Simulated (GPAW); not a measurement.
# CO in line between two Cr chains: current against bias, fitted and tested on a withheld row

System: CO in line between two Cr chains, 10 Cr, 1 C and 1 O in the cell. Cell as run: a = 9.000, b = 9.000, c = 26.170 Å, angles 90.0, 90.0, 90.0°, 12 atoms. From the study “Settings that the conductance of CO in line between two Cr chains needs”.

Method: GPAW LCAO, PAW setups; Landauer transmission from Green's functions with principal layers (ASE), zero bias; GPAW LCAO, PAW setups; Landauer transmission from Green's functions with principal layers (ASE), zero bias (GPAW 26.7.0). Settings shared by all rows: szp(dzp) basis, LDA, grid spacing 0.18 Å, smearing width 0.1 eV, energies (-2, 2, 0.05) eV, broadening 0.0001 eV, 1×1×3 SCF mesh, 16 k-points along the leads, period 7.2 Å, temperature 300 K, collinear spin, starting moments 4 4 4 4 4 0 0 4 4 4 4 4 μB. The geometry was built from estimated bond lengths and not relaxed, so the numbers describe this model structure. The currents use the zero-bias T(E) throughout, which holds only while the bias is small against the distance to the nearest feature. One magnetic start was tried; another order may lie lower.

Current through one cell, from the zero-bias transmission. not self-consistent under bias; the bias window is split evenly.

Computed values, one withheld:

| bias (V) | current (μA) |
| --- | --- |
| 0.1 | 7.7 |
| 0.2 | 15.3 |
| 0.5 | 34.2 |
| 1 | ? |
| 1.5 | 92.3 |
| 2 | 126.7 |

Q: What current should the row at bias = 1 V hold? Fit a suitable law to the other rows.

**Law.** With a transmission fixed at zero bias and a window split evenly, the current is odd in the bias: the first term is the conductance and the next ones follow the change of the transmission across the window. In symbols, I = c1 V + c3 V³ + c5 V⁵, with current in μA.

**Fit.** Least squares on 5 rows gives c1 = 71.456, c3 = -7.5062 and c5 = 1.3702.

| bias (V) | computed | fit | computed − fit |
| --- | --- | --- | --- |
| 0.1 | 7.7 | 7.14 | 0.56 |
| 0.2 | 15.3 | 14.23 | 1.07 |
| 0.5 | 34.2 | 34.83 | -0.63 |
| 1.5 | 92.3 | 92.26 | 0.04 |
| 2 | 126.7 | 126.71 | -0.01 |

In this fit the linear term is a conductance of 0.922 G₀ (G₀ = 77.48 μS).

**Prediction.** At bias = 1 V the law predicts 65.32 μA. The computed value is 60.4 μA, 4.92 below the prediction (7.5 % of it). The row lies between fitted rows, so this is an interpolation. The miss is 8.1 times the rms residual of the fit, 0.61.

So the prediction fails: the law follows the fitted rows but not this one.

Run time: 3 min on 2 threads of Intel Xeon Platinum 8559C (Emerald Rapids), shared host (GPAW, transmission, LDA, LCAO, spin-polarised, Cr10CO, 12 atoms, k-mesh 1×1×3, basis szp(dzp), transverse mesh 1×1).

[Hosts, paths, dates, database ids (printed as entryN), source tags and the programs' standing remarks are cut or masked in the printed files.]
